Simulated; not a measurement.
# Vacuum-equivalent thickness of MgO (001) on Au(100): the thickest film from the thinner ones

Seen from outside, a film on a metal acts as a bare conductor whose surface lies some depth under the film's top atom. That depth, the vacuum-equivalent thickness, grows by 1/ε for each ångström of film, and with a second plate at a distance g over the top atom the capacitance per area is ε₀/(depth + g).

Set-up. Plane waves with PAW datasets (the program's set soft_2), PBE-D3(BJ); the metal is strained to the film, film and upper metal layers are relaxed, then all atoms are held in weak fields of both signs. The metal's strain is 3.2 %. Thickness counts from the metal's top layer to the film's top atom, a unit is one layer or cell of the film, and a negative depth puts the surface over the top atom.

| run | film thickness (Å) | vacuum-equivalent thickness (Å) |
| --- | --- | --- |
| 2 units | 4.71 | −0.35 |
| 3 units | 6.80 | 0.35 |
| 5 units | 11.01 | ? |

**Question.** What value belongs in the row marked “?”, and how far can the other rows tell?

Two rows fix a line: slope = (0.35 − (−0.35)) / (6.80 − 4.71) = 0.3349, intercept −1.9273. Read as 1/ε, the slope gives ε = 2.99, a value for these thin layers on the metal that need not be the bulk's; the intercept holds the interface and the free surface together. At 11.01 it gives 0.3349 × 11.01 + (−1.9273) = 1.76 Å, beyond the rows fitted. Rounding of the rows alone allows about ±0.034 Å there; two rows can't show whether the line holds.

The run itself gives 1.66 Å: a miss of −0.10 Å, or 6.0 % of the value. The slope changes with thickness, so no settled ε can be read from this series.

**Limits.** Electronic screening alone; one registry and one strain. The thinnest film, one unit, is left out, and so are series whose thinner films have charge in the vacuum or float off the metal.

Wall times in the study that this comes from, which may hold more runs than are used here (PBE-D3(BJ), k-mesh 12×12×1, cutoff 420 eV), all on 4 threads of Arm Neoverse V1, shared host:

| run | formula | atoms | runs | wall time |
| --- | --- | --- | --- | --- |
| relaxation of atoms | Au | 4 | 1 | 21 s |
| relaxation of atoms | MgAu4O | 6 | 1 | 42 s |
| SCF | MgAu4O | 6 | 2 | 15 to 16 s each |
| relaxation of atoms and DOS | MgAu2O | 8 | 1 | 91 s |
| SCF | MgAu2O | 8 | 2 | 20 to 21 s each |
| relaxation of atoms | Mg3Au4O3 | 10 | 1 | 1.9 min |
| SCF | Mg3Au4O3 | 10 | 2 | 28 s each |
| relaxation of atoms | Mg5Au4O5 | 14 | 1 | 3.7 min |
| SCF | Mg5Au4O5 | 14 | 2 | 52 s each |
